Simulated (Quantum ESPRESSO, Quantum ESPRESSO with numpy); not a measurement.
# Band extrema and thermoelectric coefficients of GeCl2 (invented, CdI2 type), part 7 of 7

Wanted: the gap, valleys, effective masses and constant-relaxation-time transport of GeCl2 (invented, CdI2 type).

Quantum ESPRESSO 7.5; DFT PBEsol, scalar-relativistic, plane waves, GBRV ultrasoft pseudopotentials.

So far. Step 6 (Bands along a path): On this path the gap is indirect, 2.34 eV, with the valence top at H and the conduction bottom at A. The least direct gap is 2.72 eV. Step 9 (Effective masses): The refined gap is 2.342 eV, within a few meV of the value on the ground-state mesh.

## Step 10: Transport from the interpolated bands

Boltzmann transport with one relaxation time: doping only moves the chemical potential, and τ drops out of the Seebeck and Hall coefficients.

This step: DFT PBEsol, scalar-relativistic, plane waves, GBRV ultrasoft pseudopotentials (Quantum ESPRESSO with numpy post-processing).

Numbers from this step:

```
hole density-of-states mass at 300 K     : 2.48 m_e, all valleys
electron density-of-states mass at 300 K : 0.725 m_e, all valleys; rough where light
gap used                                 : 2.342 eV
```

Rigid bands, constant relaxation time; rows that the mesh does not resolve are left out; y agrees with x. Transport, by row, the first 40 of 48 rows:

| T (K) | doping (cm^-3, + holes) | mu - E_VBM (eV) | S x (uV/K) | S z (uV/K) | sigma/tau x (1/(Ω m s)) | sigma/tau z (1/(Ω m s)) | kappa_e/tau x (W/(m K s)) | kappa_e/tau z (W/(m K s)) | S² sigma/tau x (W/(m K² s)) | S² sigma/tau z (W/(m K² s)) | R_H, B along z (cm³/C) | Lorenz number (1e-8 V²/K²) | conductivity mass (m_e) | minority/majority carriers | mean S with tau ~ 1/DOS (uV/K) |
| --- | --- | --- | --- | --- | --- | --- | --- | --- | --- | --- | --- | --- | --- | --- | --- |
| 300 | -1.00e21 | 2.761 | -16.6 | -8.8 | 5.48e19 | 9.16e17 | 3.91e14 | 6.97e12 | 1.51e10 | 70600000 | -0.00609 | 2.38 | 0.764 | 4.10e-48 | -6.9 |
| 300 | -3.00e20 | 2.53 | -56.8 | -7.5 | 2.05e19 | 8.21e17 | 1.35e14 | 5.34e12 | 6.62e10 | 46700000 | -0.0207 | 2.2 | 0.606 | 1.00e-43 | -42.9 |
| 300 | -1.00e20 | 2.437 | -108.2 | -64.8 | 7.31e18 | 5.59e17 | 4.79e13 | 2.78e12 | 8.55e10 | 2.35e9 | -0.0624 | 2.17 | 0.557 | 1.10e-41 | -61.5 |
| 300 | -3.00e19 | 2.375 | -181.4 | -150 | 2.27e18 | 2.18e17 | 1.42e13 | 9.90e11 | 7.46e10 | 4.90e9 | -0.208 | 2.06 | 0.534 | 4.10e-40 | -125.8 |
| 300 | -1.00e19 | 2.336 | -264.9 | -237.2 | 7.64e17 | 7.81e16 | 4.61e12 | 3.41e11 | 5.36e10 | 4.40e9 | -0.625 | 1.98 | 0.526 | 5.50e-39 | -205.4 |
| 300 | -3.00e18 | 2.301 | -364.4 | -338 | 2.30e17 | 2.40e16 | 1.37e12 | 1.03e11 | 3.06e10 | 2.75e9 | -2.08 | 1.95 | 0.524 | 7.10e-38 | -302.8 |
| 300 | -1.00e18 | 2.272 | -457.8 | -431.9 | 7.68e16 | 8.08e15 | 4.53e11 | 3.44e10 | 1.61e10 | 1.51e9 | -6.26 | 1.94 | 0.523 | 6.60e-37 | -395.6 |
| 300 | -1.00e17 | 2.212 | -655.7 | -629.9 | 7.69e15 | 8.10e14 | 4.53e10 | 3.44e9 | 3.30e9 | 3.21e8 | -62.6 | 1.94 | 0.522 | 6.80e-35 | -593.1 |
| 300 | 1.00e17 | 0.178 | 835.4 | 805.5 | 2.08e15 | 1.28e15 | 1.70e10 | 7.27e9 | 1.45e9 | 8.32e8 | 40.6 | 2.53 | 1.55 | 6.80e-35 | 744.6 |
| 300 | 1.00e18 | 0.1184 | 637.2 | 607.1 | 2.08e16 | 1.28e16 | 1.70e11 | 7.27e10 | 8.44e9 | 4.72e9 | 4.06 | 2.53 | 1.55 | 6.80e-37 | 546.3 |
| 300 | 3.00e18 | 0.0898 | 542.8 | 512.7 | 6.24e16 | 3.84e16 | 5.12e11 | 2.18e11 | 1.84e10 | 1.01e10 | 1.35 | 2.54 | 1.55 | 7.50e-38 | 451.9 |
| 300 | 1.00e19 | 0.0581 | 440.3 | 409.9 | 2.08e17 | 1.27e17 | 1.71e12 | 7.27e11 | 4.02e10 | 2.14e10 | 0.402 | 2.55 | 1.56 | 6.60e-39 | 349.1 |
| 300 | 3.00e19 | 0.0282 | 348.9 | 317.7 | 6.20e17 | 3.78e17 | 5.17e12 | 2.18e12 | 7.55e10 | 3.81e10 | 0.131 | 2.58 | 1.57 | 6.90e-40 | 257 |
| 300 | 1.00e20 | -0.0081 | 256.5 | 222.3 | 2.04e18 | 1.21e18 | 1.76e13 | 7.23e12 | 1.34e11 | 5.97e10 | 0.0364 | 2.67 | 1.6 | 5.10e-41 | 161.5 |
| 300 | 3.00e20 | -0.0486 | 190.7 | 149.3 | 5.95e18 | 3.24e18 | 5.39e13 | 2.09e13 | 2.16e11 | 7.23e10 | 0.00966 | 2.84 | 1.68 | 3.50e-42 | 85.3 |
| 300 | 1.00e21 | -0.1042 | 153.9 | 101 | 1.86e19 | 8.03e18 | 1.58e14 | 5.55e13 | 4.40e11 | 8.19e10 | 0.00124 | 2.74 | 1.87 | 1.20e-43 | 21.2 |
| 600 | -1.00e21 | 2.756 | -33.7 | -30.1 | 5.34e19 | 9.57e17 | 7.06e14 | 1.87e13 | 6.05e10 | 8.68e8 | -0.00609 | 2.21 | 0.784 | 3.50e-24 | -14.6 |
| 600 | -3.00e20 | 2.52 | -99.9 | -36.9 | 1.98e19 | 7.34e17 | 2.27e14 | 7.68e12 | 1.98e11 | 9.99e8 | -0.0208 | 1.91 | 0.628 | 1.10e-21 | -75.2 |
| 600 | -1.00e20 | 2.41 | -175.8 | -113.4 | 7.00e18 | 4.12e17 | 7.73e13 | 3.05e12 | 2.16e11 | 5.30e9 | -0.0625 | 1.82 | 0.587 | 2.80e-20 | -128.7 |
| 600 | -3.00e19 | 2.327 | -268.9 | -211.4 | 2.15e18 | 1.52e17 | 2.34e13 | 9.87e11 | 1.56e11 | 6.77e9 | -0.209 | 1.79 | 0.57 | 4.70e-19 | -211.7 |
| 600 | -1.00e19 | 2.263 | -359.9 | -304.3 | 7.22e17 | 5.36e16 | 7.83e12 | 3.37e11 | 9.36e10 | 4.97e9 | -0.626 | 1.78 | 0.564 | 4.80e-18 | -299.7 |
| 600 | -3.00e18 | 2.199 | -462.3 | -407.4 | 2.17e17 | 1.64e16 | 2.35e12 | 1.02e11 | 4.64e10 | 2.73e9 | -2.09 | 1.77 | 0.562 | 5.50e-17 | -401 |
| 600 | -1.00e18 | 2.141 | -556.6 | -501.9 | 7.25e16 | 5.51e15 | 7.83e11 | 3.40e10 | 2.25e10 | 1.39e9 | -6.26 | 1.77 | 0.562 | 5.00e-16 | -494.9 |
| 600 | -1.00e17 | 2.022 | -754.8 | -700.2 | 7.25e15 | 5.52e14 | 7.83e10 | 3.41e9 | 4.13e9 | 2.71e8 | -62.6 | 1.77 | 0.562 | 5.10e-14 | -693 |
| 600 | 1.00e17 | 0.4392 | 1005 | 942 | 1.74e15 | 7.12e14 | 2.13e10 | 6.62e9 | 1.76e9 | 6.32e8 | 10.4 | 1.95 | 2.01 | 5.10e-14 | 870.2 |
| 600 | 1.00e18 | 0.3202 | 806.4 | 743.6 | 1.74e16 | 7.12e15 | 2.13e11 | 6.62e10 | 1.13e10 | 3.94e9 | 1.04 | 1.95 | 2.01 | 5.10e-16 | 671.8 |
| 600 | 3.00e18 | 0.2633 | 711.8 | 649 | 5.24e16 | 2.14e16 | 6.39e11 | 1.98e11 | 2.65e10 | 8.99e9 | 0.345 | 1.95 | 2.01 | 5.60e-17 | 577.3 |
| 600 | 1.00e19 | 0.2009 | 608.3 | 545.6 | 1.74e17 | 7.10e16 | 2.13e12 | 6.60e11 | 6.45e10 | 2.11e10 | 0.102 | 1.95 | 2.01 | 5.10e-18 | 473.8 |
| 600 | 3.00e19 | 0.1437 | 514.4 | 451.7 | 5.22e17 | 2.12e17 | 6.34e12 | 1.97e12 | 1.38e11 | 4.32e10 | 0.0329 | 1.94 | 2.02 | 5.60e-19 | 380.1 |
| 600 | 1.00e20 | 0.0801 | 413.2 | 350.7 | 1.73e18 | 6.90e17 | 2.07e13 | 6.41e12 | 2.96e11 | 8.49e10 | 0.0087 | 1.92 | 2.03 | 4.90e-20 | 279.4 |
| 600 | 3.00e20 | 0.0196 | 324.8 | 263.2 | 5.13e18 | 1.95e18 | 5.87e13 | 1.81e13 | 5.41e11 | 1.35e11 | 0.00189 | 1.85 | 2.08 | 5.10e-21 | 193.1 |
| 600 | 1.00e21 | -0.0529 | 235.9 | 178.1 | 1.65e19 | 5.55e18 | 1.67e14 | 5.01e13 | 9.17e11 | 1.76e11 | -2.20e-4 | 1.66 | 2.2 | 3.70e-22 | 115.2 |
| 900 | -1.00e21 | 2.746 | -52.3 | -88 | 5.13e19 | 1.09e18 | 9.52e14 | 4.61e13 | 1.41e11 | 8.43e9 | -0.00607 | 2.09 | 0.816 | 5.40e-16 | -23.2 |
| 900 | -3.00e20 | 2.501 | -131.4 | -73.6 | 1.89e19 | 6.43e17 | 2.92e14 | 1.14e13 | 3.26e11 | 3.48e9 | -0.0209 | 1.72 | 0.66 | 4.20e-14 | -101.3 |
| 900 | -1.00e20 | 2.369 | -216.5 | -152.3 | 6.65e18 | 3.15e17 | 9.76e13 | 3.73e12 | 3.11e11 | 7.31e9 | -0.0627 | 1.62 | 0.621 | 6.90e-13 | -173.7 |
| 900 | -3.00e19 | 2.259 | -315.6 | -252 | 2.03e18 | 1.10e17 | 2.94e13 | 1.12e12 | 2.03e11 | 7.00e9 | -0.209 | 1.6 | 0.607 | 9.50e-12 | -266.3 |
| 900 | -1.00e19 | 2.169 | -408.8 | -345.6 | 6.82e17 | 3.84e16 | 9.82e12 | 3.76e11 | 1.14e11 | 4.59e9 | -0.628 | 1.59 | 0.603 | 9.10e-11 | -357.4 |
| 900 | -3.00e18 | 2.074 | -512 | -449 | 2.05e17 | 1.17e16 | 2.95e12 | 1.13e11 | 5.37e10 | 2.36e9 | -2.09 | 1.58 | 0.601 | 1.00e-9 | -459.8 |
| 900 | -1.00e18 | 1.988 | -606.5 | -543.5 | 6.84e16 | 3.92e15 | 9.83e11 | 3.76e10 | 2.52e10 | 1.16e9 | -6.28 | 1.58 | 0.601 | 9.40e-9 | -554.1 |
| 900 | -1.00e17 | 1.809 | -804.9 | -741.9 | 6.84e15 | 3.93e14 | 9.84e10 | 3.76e9 | 4.43e9 | 2.16e8 | -62.8 | 1.58 | 0.601 | 9.40e-7 | -752.4 |

Mean of the diagonal. Table of Seebeck coefficient by p-type doping:

| p-type doping (cm^-3) | 300 K (μV/K) | 600 K (μV/K) | 900 K (μV/K) |
| --- | --- | --- | --- |
| 1.0e17 | 825 | 984 | 1039 |
| 1.0e18 | 627 | 786 | 841 |
| 3.0e18 | 533 | 691 | 746 |
| 1.0e19 | 430 | 587 | 642 |
| 3.0e19 | 338 | 494 | 548 |
| 1.0e20 | 245 | 392 | 445 |
| 3.0e20 | 177 | 304 | 352 |
| 1.0e21 | 136 | 217 | 252 |

The density of states has structure finer than the step of the table below, so its rows give means over 0.2 eV, whole bins alone (the curve runs from -1.5 to 3.84 eV). Peaks (eV: height): -0.18: 8.30, 3.56: 2.62.

Density of states against energy, zero at the valence-band maximum; means over each step:

| energy (eV) | density of states (states/eV/cell) |
| --- | --- |
| -1.2 | 0 |
| -1.0 | 0.0189 |
| -0.8 | 0.186 |
| -0.6 | 1.49 |
| -0.4 | 2.92 |
| -0.2 | 5.15 |
| 0.0 | 0.237 |
| 0.2 | 0 |
| 0.4 | 0 |
| 0.6 | 0 |
| 0.8 | 0 |
| 1.0 | 0 |
| 1.2 | 0 |
| 1.4 | 0 |
| 1.6 | 0 |
| 1.8 | 0 |
| 2.0 | 0 |
| 2.2 | 0 |
| 2.4 | 0.0860 |
| 2.6 | 0.233 |
| 2.8 | 0.291 |
| 3.0 | 0.464 |
| 3.2 | 0.999 |
| 3.4 | 1.87 |
| 3.6 | 2.18 |

Settings: bands on 18×18×8 points, 1514 star functions (5 a point), sums on 90×90×50; no shift of the gap.

The thermal density-of-states mass of electrons, 0.72 mₑ, agrees with 0.68 mₑ from the curvature and the valley count.

## Step 11: What came out

```
gap                                                      : 2.342 eV, indirect
valence-band maximum                                     : H
conduction-band minimum                                  : A
electron masses (mₑ)                                     : 0.345, 0.345, 2.62
hole masses (mₑ)                                         : 1.22, 1.22, 1.63
hole valleys                                             : 2
Seebeck coefficient at 300 K, n-type 1e19 cm⁻³ (x, y, z) : -265, -265, -237 µV/K
Seebeck coefficient at 300 K, p-type 1e19 cm⁻³ (x, y, z) : 440, 440, 410 µV/K
```

In words: GeCl2 (invented, CdI2 type) has an indirect gap of 2.34 eV at this level, from H to A, with conductivity masses of 0.49 mₑ (from the curvature) for electrons and 1.3 mₑ for holes. The conduction valley is strongly anisotropic: its heaviest mass is 7.6 times its lightest. At 1e20 cm⁻³ and 300 K the power factor over τ is larger for holes, by a factor of 1.9; equal relaxation times are assumed, which favours heavy bands. Between 1e17 and 1e18 cm⁻³ the Seebeck coefficient of holes falls by 198 µV/K, the (k/e) ln 10 = 198 µV/K a decade of a non-degenerate gas. At 300 K and 1e18 cm⁻³ the holes give a Lorenz number of 2.53e-8 V²/K², against 1.86e-8 for one parabolic band: non-parabolic or further bands raise it, and so does an edge that the interpolation resolves poorly, so the value is rough. Semilocal functionals usually give gaps that are too small, and light masses that are too light along with them. Spin–orbit coupling is left out, which can shift and split bands of the heavier elements. The structure was built on a prototype and is not known to exist; its stability against other structures was not tested. If the crystal is layered, the relaxed spacing and all that follows from it lack the dispersion forces that bind the layers.

Wall times in the study that this comes from, which may hold more runs than are used here (Quantum ESPRESSO's pw.x, PBEsol, GeCl2, 3 atoms, cutoff 45 Ry), all on 4 MPI ranks of Arm Neoverse V1, shared host:

| run | k-mesh | dense mesh | runs | wall time |
| --- | --- | --- | --- | --- |
| SCF | 6×6×4 | – | 1 | 5.8 s |
| cell relaxation | 9×9×4 | – | 1 | 2.2 min |
| SCF | 9×9×4 | – | 1 | 13 s |
| states at fixed density | 18×18×8 | 18×18×8 | 1 | 55 s |
| bands at fixed density | – | – | 4 | 4.6 to 30 s each |

Each time is that of one step. Some steps read the files of earlier runs, which need not all be listed here.

[Launcher and loader lines and one remark on files are left out of these logs.]

[Logs are printed without paths, hosts, clocks, repeated set-up lines and the standing remarks that a program may print on its own settings, such as how far it seeks lower states.]

[Hosts, paths, dates, database ids (printed as entryN), source tags and the programs' standing remarks are cut or masked in the printed files.]
